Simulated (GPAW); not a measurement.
## H2 in line between two Cu chains: relaxation, then transmission at several levels

Aim: the conductance of H2 in line between two Cu chains after relaxation, and whether geometry, basis or functional moves it most.

Main program and level: GPAW 26.7.0; GPAW LCAO, PAW setups; relaxation of the junction within the symmetry of its start, lead ends held, in the first sound run; inputs show where later runs differ.

## 1. Set-up

The cell holds 14 atoms: 12 Cu and 2 H. Its edges and angles: a = 9.000 Å, b = 9.000 Å, c = 28.916 Å, α = 90.0°, β = 90.0°, γ = 90.0°. Regions: left lead, 6 atoms (6 Cu); channel, 2 atoms (2 H); right lead, 6 atoms (6 Cu). Vacuum lies along a and b. The structure is stacked along c, and the current runs across the ab planes.

## 2. Relaxation

Transmission follows bond lengths closely, so the atoms between the held lead ends are relaxed first, within whatever symmetry the start has.

run.py reads:

```python
import json
from ase import Atoms
from ase.constraints import FixAtoms
from ase.optimize import BFGS
from gpaw import GPAW, FermiDirac

device = Atoms(
    ['Cu', 'Cu', 'Cu', 'Cu', 'Cu', 'Cu', 'H', 'H', 'Cu', 'Cu', 'Cu', 'Cu', 'Cu', 'Cu'],
    positions=[
        [4.50000, 4.50000, 1.15000],
        [4.50000, 4.50000, 3.45000],
        [4.50000, 4.50000, 5.75000],
        [4.50000, 4.50000, 8.05000],
        [4.50000, 4.50000, 10.35000],
        [4.50000, 4.50000, 12.65000],
        [4.50000, 4.50000, 14.03300],
        [4.50000, 4.50000, 14.88300],
        [4.50000, 4.50000, 16.26600],
        [4.50000, 4.50000, 18.56600],
        [4.50000, 4.50000, 20.86600],
        [4.50000, 4.50000, 23.16600],
        [4.50000, 4.50000, 25.46600],
        [4.50000, 4.50000, 27.76600]],
    cell=[[9.0, 0.0, 0.0], [0.0, 9.0, 0.0], [0.0, 0.0, 28.916]],
    pbc=True)

device.set_constraint(FixAtoms([0, 1, 2, 3, 4, 9, 10, 11, 12, 13]))
device.calc = GPAW(mode='lcao', basis='dzp', xc='PBE', h=0.18,
                   kpts={'size': (1, 1, 3), 'gamma': True},
                   symmetry={'tolerance': 1e-3, 'extra_ids': [1, 1, 1, 1, 1, 0, 0, 0, 0, 1, 1, 1, 1, 1]},
                   occupations=FermiDirac(0.1), maxiter=250,
                   mixer=dict(beta=0.1, nmaxold=8, weight=100.0),
                   convergence=dict(density=0.0001), txt='relax.txt')
path = []
opt = BFGS(device, maxstep=0.15)
opt.attach(lambda: path.append((device.get_potential_energy(), device.positions.tolist(), device.get_forces().tolist())))
relaxed = bool(opt.run(fmax=0.05, steps=50))
json.dump(dict(relaxed=relaxed, path=path, positions=device.positions.tolist(), moments=device.get_magnetic_moments().tolist(),
               forces=device.get_forces(apply_constraint=False).tolist()), open('result.json', 'w'))
```

Command:

```sh
OMP_NUM_THREADS=1 OPENBLAS_NUM_THREADS=1 python run.py
```

What it wrote:

```text
Step          Energy          fmax
BFGS:    0      -19.455952        2.906177
BFGS:    1      -19.657959        1.828690
BFGS:    2      -19.820431        0.558133
BFGS:    3      -19.837726        0.294663
BFGS:    4      -19.839603        0.117011
BFGS:    5      -19.840071        0.016749
```

Elapsed: 2.4 min, on 1 thread of Arm Neoverse V1, shared host; peak memory 1.2 GiB.

Step by step:

| step | energy less that of the first step (eV) | largest force (eV/Å) |
| --- | --- | --- |
| 1 | 0.0000 | 2.9062 |
| 2 | -0.1997 | 1.8287 |
| 3 | -0.3582 | 0.5581 |
| 4 | -0.3744 | 0.2947 |
| 5 | -0.3764 | 0.1170 |
| 6 | -0.3771 | 0.0167 |

The atoms that moved most (Å):

| atom | dx | dy | dz | length |
| --- | --- | --- | --- | --- |
| Cu6 | 0.000 | 0.000 | -0.139 | 0.139 |
| Cu9 | 0.000 | 0.000 | 0.139 | 0.139 |
| H8 | 0.000 | 0.000 | 0.009 | 0.009 |
| H7 | 0.000 | 0.000 | -0.009 | 0.009 |

The relaxation lowered the energy of the cell by 0.377 eV (energies extrapolated to zero smearing; the optimiser's log prints free energies). The largest force left on a free atom is 0.017 eV/Å.

## 3. Double-zeta polarised basis

The script solves lead and junction separately, takes H and S in the orbital basis, and joins semi-infinite leads through their self-energies; the dzp basis is the working standard.

This step: GPAW LCAO, PAW setups; Landauer transmission from Green's functions with principal layers (ASE), zero bias (GPAW 26.7.0).

run.py reads:

```python
import json
import numpy as np
from ase import Atoms
from ase.transport.calculators import TransportCalculator
from gpaw import GPAW, FermiDirac
from gpaw.lcao.tools import get_lcao_hamiltonian
from scipy.linalg import eigh

# The junction with lead layers at both ends, along the third cell vector
device = Atoms(
    ['Cu', 'Cu', 'Cu', 'Cu', 'Cu', 'Cu', 'H', 'H', 'Cu', 'Cu', 'Cu', 'Cu', 'Cu', 'Cu'],
    positions=[
        [4.50000, 4.50000, 1.15000],
        [4.50000, 4.50000, 3.45000],
        [4.50000, 4.50000, 5.75000],
        [4.50000, 4.50000, 8.05000],
        [4.50000, 4.50000, 10.35000],
        [4.50000, 4.50000, 12.51130],
        [4.50000, 4.50000, 14.02391],
        [4.50000, 4.50000, 14.89209],
        [4.50000, 4.50000, 16.40470],
        [4.50000, 4.50000, 18.56600],
        [4.50000, 4.50000, 20.86600],
        [4.50000, 4.50000, 23.16600],
        [4.50000, 4.50000, 25.46600],
        [4.50000, 4.50000, 27.76600]],
    cell=[[9.0, 0.0, 0.0], [0.0, 9.0, 0.0], [0.0, 0.0, 28.916]],
    pbc=True)

# One principal layer of the lead: the first 3 atoms of the device
lead = Atoms(
    ['Cu', 'Cu', 'Cu'],
    positions=[
        [4.50000, 4.50000, 1.15000],
        [4.50000, 4.50000, 3.45000],
        [4.50000, 4.50000, 5.75000]],
    cell=[[9.0, 0.0, 0.0], [0.0, 9.0, 0.0], [0.0, 0.0, 6.9]],
    pbc=True)

settings = dict(mode='lcao', basis='dzp', xc='PBE', h=0.2,
                occupations=FermiDirac(0.1), maxiter=250,
                mixer=dict(beta=0.1, nmaxold=8, weight=100.0),
                convergence=dict(density=0.0001))
energies = np.arange(-2, 2 + 1e-9, 0.025)
eta = 0.0001
n1, n2 = 1, 1
# k and -k transmit alike, so half of the mesh across the current serves
mesh = [(i, j) for i in range(n1) for j in range(n2) if (i, j) <= (-i % n1, -j % n2)]
weights = np.array([1 if (i, j) == (-i % n1, -j % n2) else 2 for i, j in mesh]) / (n1 * n2)

# [... helper functions left out ...]
fermi_lead = ground_state(lead, (1, 1, 16), 'lead.txt')
fermi_device = ground_state(device, (1, 1, 3), 'device.txt')
# [... loop over the mesh left out, but for ...]
        # Shift the lead onto the potential of the device's first layer
        shift = ((H[:, 0, 0] - H0[:, 0, 0]) / S0[0, 0]).real.mean()
# [...]
kT = 8.617333e-5 * 300
bias = [0.1, 0.2, 0.5, 1.0, 1.5, 2.0]
# [... integrals and printing left out ...]
```

What it wrote:

```text
basis functions: device 190, principal layer 45
Fermi level: lead -3.6828 eV, device -3.6250 eV; lead shifted by 0.0012 eV
largest coupling past the next layer 4.59e-05 eV, largest misfit of the first layer 0.017 eV
  E-E_F (eV)   T (one spin)  [channel counts left out]
    -2.000    9.4984e-01
    -1.975    9.5071e-01
    -1.950    9.5141e-01
    -1.925    9.5195e-01
    -1.900    9.5231e-01
    -1.875    9.5249e-01
    -1.850    9.5247e-01
    -1.825    9.5224e-01
    -1.800    9.5178e-01
    -1.775    9.5107e-01
    -1.750    9.5006e-01
    -1.725    9.5144e-01
    -1.700    9.5259e-01
    -1.675    9.5085e-01
    -1.650    9.4798e-01
    -1.625    9.4430e-01
[...]
1.825    9.8744e-01
     1.850    9.8875e-01
     1.875    9.8997e-01
     1.900    9.9112e-01
     1.925    9.9219e-01
     1.950    9.9317e-01
     1.975    9.9408e-01
     2.000    9.9491e-01
conductance at 300 K: 0.66511 G0 a cell; thermopower -3.253 uV/K
current from the zero-bias T(E) at 0.1 V: 5.1571 uA
current from the zero-bias T(E) at 0.2 V: 10.341 uA
current from the zero-bias T(E) at 0.5 V: 27.015 uA
current from the zero-bias T(E) at 1.0 V: 60.793 uA
current from the zero-bias T(E) at 1.5 V: 95.552 uA
current from the zero-bias T(E) at 2.0 V: 130.22 uA
```

The job ended after 43 s (1 thread; peak memory 0.91 GiB).

Numbers from this step:

```yaml
conductance: 0.6651 G₀
largest_coupling_past_the_next_principal_layer: 4.59e-5 eV
largest_misfit_of_the_first_principal_layer: 0.01666 eV
shift_that_aligns_the_lead: 0.001192 eV
basis_functions_of_the_junction: 190
basis_functions_of_a_principal_layer: 45
transmission_at_the_fermi_level_one_spin: 0.6639
```

One spin. Transmission, zone mean against energy, zero at the Fermi level:

energy (eV), transmission, zone mean and a bar from the least value:
```
   -2.000      0.950 ##########################
   -1.800      0.952 ##########################
   -1.600      0.940 #########################
   -1.400      0.774 ##########
   -1.200      0.757 ########
   -1.000      0.865 ##################
   -0.800      0.924 ########################
   -0.600      0.954 ##########################
   -0.400      0.981 #############################
   -0.200      0.670 #
    0.000      0.664 
    0.200      0.734 ######
    0.400      0.794 ############
    0.600      0.840 ################
    0.800      0.875 ###################
    1.000      0.905 ######################
    1.200      0.930 ########################
    1.400      0.953 ##########################
    1.600      0.972 ############################
    1.800      0.986 #############################
    2.000      0.995 ##############################
```

Not self-consistent under bias; the bias window is split evenly. Current through one cell, from the zero-bias transmission against bias:

| bias (V) | current through one cell, from the zero-bias transmission (μA) |
| --- | --- |
| 0.100 | 5.16 |
| 0.200 | 10.3 |
| 0.500 | 27.0 |
| 1.000 | 60.8 |
| 1.500 | 95.6 |
| 2.000 | 130 |

Table of transmission of the three most open eigenchannels by energy, zero at the Fermi level:

| energy (eV) | channel 1 | channel 2 | channel 3 |
| --- | --- | --- | --- |
| -2.000 | 0.950 | 0 | 0 |
| -1.800 | 0.952 | 3.0e-9 | 3.0e-9 |
| -1.600 | 0.934 | 0.00281 | 0.00281 |
| -1.400 | 0.769 | 0.00259 | 0.00259 |
| -1.200 | 0.735 | 0.0176 | 0.00246 |
| -1.000 | 0.848 | 0.0117 | 0.00267 |
| -0.800 | 0.908 | 0.0107 | 0.00292 |
| -0.600 | 0.937 | 0.0109 | 0.00332 |
| -0.400 | 0.962 | 0.0111 | 0.00391 |
| -0.200 | 0.665 | 0.00254 | 0.00254 |
| 0.000 | 0.664 | 0 | 0 |
| 0.200 | 0.734 | 0 | 0 |
| 0.400 | 0.794 | 0 | 0 |
| 0.600 | 0.840 | 0 | 0 |
| 0.800 | 0.875 | 0 | 0 |
| 1.000 | 0.905 | 0 | 0 |
| 1.200 | 0.930 | 0 | 0 |
| 1.400 | 0.953 | 0 | 0 |
| 1.600 | 0.972 | 0 | 0 |
| 1.800 | 0.986 | 0 | 0 |
| 2.000 | 0.995 | 0 | 0 |

Couplings past the next layer reach 4.6e-5 eV, small enough to drop; the matrix elements of the cell's first layer differ from the bulk lead's by up to 0.017 eV. That layer keeps its own values in the calculation, and only beyond it is the lead taken as perfect. The Fermi levels of lead and junction count from different zeros of potential, one for each periodic cell; with both set to zero, the small remaining shift is what aligns them. By hand: G = 0.6651 × 77.48 μS = 51.5 μS, a resistance of 19.4 kΩ; at 0.1 V a linear junction would pass 5.15 μA, and the integral over the bias window gives 5.16 μA.

## 4. Single-zeta polarised basis

One radial function a shell plus polarisation makes the matrices smaller; the question is what that costs.

run.py, as its differences from that of step 3:

```diff
@@ -39,3 +39,3 @@
 
-settings = dict(mode='lcao', basis='dzp', xc='PBE', h=0.2,
+settings = dict(mode='lcao', basis='szp(dzp)', xc='PBE', h=0.2,
                 occupations=FermiDirac(0.1), maxiter=250,
```

What it wrote:

```text
basis functions: device 116, principal layer 27
Fermi level: lead -3.7203 eV, device -3.6876 eV; lead shifted by 0.0005 eV
largest coupling past the next layer 4.61e-05 eV, largest misfit of the first layer 0.021 eV
  E-E_F (eV)   T (one spin)  [channel counts left out]
    -2.000    9.7401e-01
    -1.975    9.7438e-01
    -1.950    9.7464e-01
    -1.925    9.7479e-01
    -1.900    9.7481e-01
    -1.875    9.7471e-01
    -1.850    9.7448e-01
    -1.825    9.7410e-01
    -1.800    9.7357e-01
    -1.775    9.7285e-01
    -1.750    9.7193e-01
    -1.725    9.7370e-01
    -1.700    9.7463e-01
    -1.675    9.7335e-01
    -1.650    9.7108e-01
    -1.625    9.6810e-01
[...]
1.825    9.9625e-01
     1.850    9.9685e-01
     1.875    9.9738e-01
     1.900    9.9784e-01
     1.925    9.9824e-01
     1.950    9.9857e-01
     1.975    9.9885e-01
     2.000    9.9907e-01
conductance at 300 K: 0.66729 G0 a cell; thermopower -4.596 uV/K
current from the zero-bias T(E) at 0.1 V: 5.1729 uA
current from the zero-bias T(E) at 0.2 V: 10.367 uA
current from the zero-bias T(E) at 0.5 V: 27.215 uA
current from the zero-bias T(E) at 1.0 V: 61.291 uA
current from the zero-bias T(E) at 1.5 V: 96.052 uA
current from the zero-bias T(E) at 2.0 V: 131.15 uA
```

Wall time 34 s (1 thread); peak memory 0.9 GiB.

Numbers from this step:

| Item | Value |
| --- | --- |
| conductance | 0.6673 G₀ |
| largest coupling past the next principal layer | 4.61e-5 eV |
| largest misfit of the first principal layer | 0.02092 eV |
| shift that aligns the lead | 5.13e-4 eV |
| basis functions of the junction | 116 |
| basis functions of a principal layer | 27 |
| transmission at the Fermi level (one spin) | 0.6666 |

One spin. Transmission, zone mean against energy, zero at the Fermi level:

| energy (eV) | transmission, zone mean |
| --- | --- |
| -2.000 | 0.974 |
| -1.800 | 0.974 |
| -1.600 | 0.964 |
| -1.400 | 0.800 |
| -1.200 | 0.704 |
| -1.000 | 0.862 |
| -0.800 | 0.914 |
| -0.600 | 0.920 |
| -0.400 | 0.965 |
| -0.350 | 0.969 |
| -0.200 | 0.644 |
| 0.000 | 0.667 |
| 0.200 | 0.754 |
| 0.400 | 0.821 |
| 0.600 | 0.868 |
| 0.800 | 0.904 |
| 1.000 | 0.932 |
| 1.200 | 0.955 |
| 1.400 | 0.974 |
| 1.600 | 0.987 |
| 1.800 | 0.996 |
| 2.000 | 0.999 |

Not self-consistent under bias; the bias window is split evenly. The current through one cell, from the zero-bias transmission by bias:

| bias (V) | current through one cell, from the zero-bias transmission (μA) |
| --- | --- |
| 0.100 | 5.17 |
| 0.200 | 10.4 |
| 0.500 | 27.2 |
| 1.000 | 61.3 |
| 1.500 | 96.1 |
| 2.000 | 131 |

The transmission of the three most open eigenchannels by energy, zero at the Fermi level:

| energy (eV) | channel 1 | channel 2 | channel 3 |
| --- | --- | --- | --- |
| -2.000 | 0.974 | 0 | 0 |
| -1.900 | 0.975 | 0 | 0 |
| -1.800 | 0.974 | 6.6e-8 | 6.6e-8 |
| -1.700 | 0.969 | 0.00266 | 0.00266 |
| -1.600 | 0.959 | 0.00275 | 0.00275 |
| -1.500 | 0.929 | 0.00248 | 0.00248 |
| -1.400 | 0.796 | 0.00231 | 0.00231 |
| -1.300 | 0.00221 | 0.00221 | 3.8e-4 |
| -1.200 | 0.686 | 0.0136 | 0.00221 |
| -1.100 | 0.786 | 0.0106 | 0.00233 |
| -1.000 | 0.847 | 0.00953 | 0.00252 |
| -0.900 | 0.887 | 0.00870 | 0.00267 |
| -0.800 | 0.900 | 0.00815 | 0.00275 |
| -0.700 | 0.899 | 0.00798 | 0.00281 |
| -0.600 | 0.906 | 0.00809 | 0.00298 |
| -0.500 | 0.929 | 0.00832 | 0.00332 |
| -0.400 | 0.949 | 0.00846 | 0.00377 |
| -0.300 | 0.947 | 0.00769 | 0.00407 |
| -0.200 | 0.637 | 0.00351 | 0.00351 |
| -0.100 | 0.626 | 2.4e-10 | 2.4e-10 |
| 0.000 | 0.667 | 0 | 0 |
| 0.100 | 0.712 | 0 | 0 |
| 0.200 | 0.754 | 0 | 0 |
| 0.300 | 0.791 | 0 | 0 |
| 0.400 | 0.821 | 0 | 0 |
| 0.500 | 0.847 | 0 | 0 |
| 0.600 | 0.868 | 0 | 0 |
| 0.700 | 0.888 | 0 | 0 |
| 0.800 | 0.904 | 0 | 0 |
| 0.900 | 0.919 | 0 | 0 |
| 1.000 | 0.932 | 0 | 0 |
| 1.100 | 0.944 | 0 | 0 |
| 1.200 | 0.955 | 0 | 0 |
| 1.300 | 0.965 | 0 | 0 |
| 1.400 | 0.974 | 0 | 0 |
| 1.500 | 0.981 | 0 | 0 |
| 1.600 | 0.987 | 0 | 0 |
| 1.700 | 0.992 | 0 | 0 |
| 1.800 | 0.996 | 0 | 0 |
| 1.900 | 0.998 | 0 | 0 |
| 2.000 | 0.999 | 0 | 0 |

The conductance, 0.667 G₀, lies 0.3 % above that of the dzp run.

## 5. GPAW, sz: basis = "sz(dzp)"

One function for each valence shell of the setup, as for a first survey of a large system.

run.py, as its differences from that of step 4:

```diff
@@ -39,3 +39,3 @@
 
-settings = dict(mode='lcao', basis='szp(dzp)', xc='PBE', h=0.2,
+settings = dict(mode='lcao', basis='sz(dzp)', xc='PBE', h=0.2,
                 occupations=FermiDirac(0.1), maxiter=250,
```

What it wrote:

```text
basis functions: device 74, principal layer 18
Fermi level: lead -3.5183 eV, device -3.4823 eV; lead shifted by 0.0015 eV
largest coupling past the next layer 4.64e-05 eV, largest misfit of the first layer 0.023 eV
  E-E_F (eV)   T (one spin)  [channel counts left out]
    -2.000    9.5088e-01
    -1.975    9.5309e-01
    -1.950    9.5525e-01
[...]
1.975    9.9881e-01
     2.000    9.9896e-01
conductance at 300 K: 0.75527 G0 a cell; thermopower -5.131 uV/K
current from the zero-bias T(E) at 0.1 V: 5.8486 uA
current from the zero-bias T(E) at 0.2 V: 11.679 uA
current from the zero-bias T(E) at 0.5 V: 29.419 uA
current from the zero-bias T(E) at 1.0 V: 64.884 uA
current from the zero-bias T(E) at 1.5 V: 101.12 uA
current from the zero-bias T(E) at 2.0 V: 138.08 uA
```

Run time: 27 s. Hardware: 1 thread; peak memory 0.86 GiB.

This step gave:

| Item | Value |
| --- | --- |
| conductance | 0.7553 G₀ |
| largest coupling past the next principal layer | 4.64e-5 eV |
| largest misfit of the first principal layer | 0.02294 eV |
| shift that aligns the lead | 0.001489 eV |
| basis functions of the junction | 74 |
| basis functions of a principal layer | 18 |
| transmission at the Fermi level (one spin) | 0.7565 |

The conductance, 0.755 G₀, lies 14 % above that of the dzp run.

## 6. RPBE in the dzp basis: xc = "RPBE"

Back in the dzp basis, the functional changes from PBE to RPBE, to set the spread between functionals beside that between bases.

run.py, as its differences from that of step 5:

```diff
@@ -39,3 +39,3 @@
 
-settings = dict(mode='lcao', basis='sz(dzp)', xc='PBE', h=0.2,
+settings = dict(mode='lcao', basis='dzp', xc='RPBE', h=0.2,
                 occupations=FermiDirac(0.1), maxiter=250,
```

What it wrote:

```text
basis functions: device 190, principal layer 45
Fermi level: lead -3.5233 eV, device -3.4714 eV; lead shifted by 0.0021 eV
largest coupling past the next layer 5.01e-05 eV, largest misfit of the first layer 0.015 eV
  E-E_F (eV)   T (one spin)  [channel counts left out]
    -2.000    9.5321e-01
    -1.975    9.5411e-01
    -1.950    9.5485e-01
[...]
1.975    9.9316e-01
     2.000    9.9405e-01
conductance at 300 K: 0.65455 G0 a cell; thermopower -3.262 uV/K
current from the zero-bias T(E) at 0.1 V: 5.0755 uA
current from the zero-bias T(E) at 0.2 V: 10.179 uA
current from the zero-bias T(E) at 0.5 V: 26.599 uA
current from the zero-bias T(E) at 1.0 V: 60.187 uA
current from the zero-bias T(E) at 1.5 V: 94.864 uA
current from the zero-bias T(E) at 2.0 V: 129.36 uA
```

Wall time 46 s (1 thread); peak memory 0.91 GiB.

This step gave:

```yaml
conductance: 0.6546 G₀
largest_coupling_past_the_next_principal_layer: 5.01e-5 eV
largest_misfit_of_the_first_principal_layer: 0.01531 eV
shift_that_aligns_the_lead: 0.002145 eV
basis_functions_of_the_junction: 190
basis_functions_of_a_principal_layer: 45
transmission_at_the_fermi_level_one_spin: 0.6533
```

One spin. Transmission, zone mean against energy, zero at the Fermi level:

| energy (eV) | transmission, zone mean |
| --- | --- |
| -2.000 | 0.953 |
| -1.900 | 0.956 |
| -1.800 | 0.955 |
| -1.700 | 0.956 |
| -1.600 | 0.942 |
| -1.500 | 0.906 |
| -1.400 | 0.772 |
| -1.300 | 0.0373 |
| -1.200 | 0.745 |
| -1.100 | 0.816 |
| -1.000 | 0.858 |
| -0.900 | 0.890 |
| -0.800 | 0.920 |
| -0.700 | 0.938 |
| -0.600 | 0.957 |
| -0.500 | 0.975 |
| -0.400 | 0.981 |
| -0.300 | 0.963 |
| -0.200 | 0.661 |
| -0.100 | 0.629 |
| 0.000 | 0.653 |
| 0.100 | 0.688 |
| 0.200 | 0.724 |
| 0.300 | 0.757 |
| 0.400 | 0.786 |
| 0.500 | 0.812 |
| 0.600 | 0.834 |
| 0.700 | 0.854 |
| 0.800 | 0.872 |
| 0.900 | 0.887 |
| 1.000 | 0.902 |
| 1.100 | 0.916 |
| 1.200 | 0.929 |
| 1.300 | 0.941 |
| 1.400 | 0.952 |
| 1.500 | 0.962 |
| 1.600 | 0.971 |
| 1.700 | 0.978 |
| 1.800 | 0.985 |
| 1.900 | 0.990 |
| 2.000 | 0.994 |

The conductance, 0.655 G₀, lies 1.6 % below that of the dzp run.

(Part 1 of 2 ends here.)

[Logs are printed without paths, hosts, clocks, repeated set-up lines and the standing remarks that a program may print on its own settings, such as how far it seeks lower states.]

[Hosts, paths, dates, database ids (printed as entryN), source tags and the programs' standing remarks are cut or masked in the printed files.]
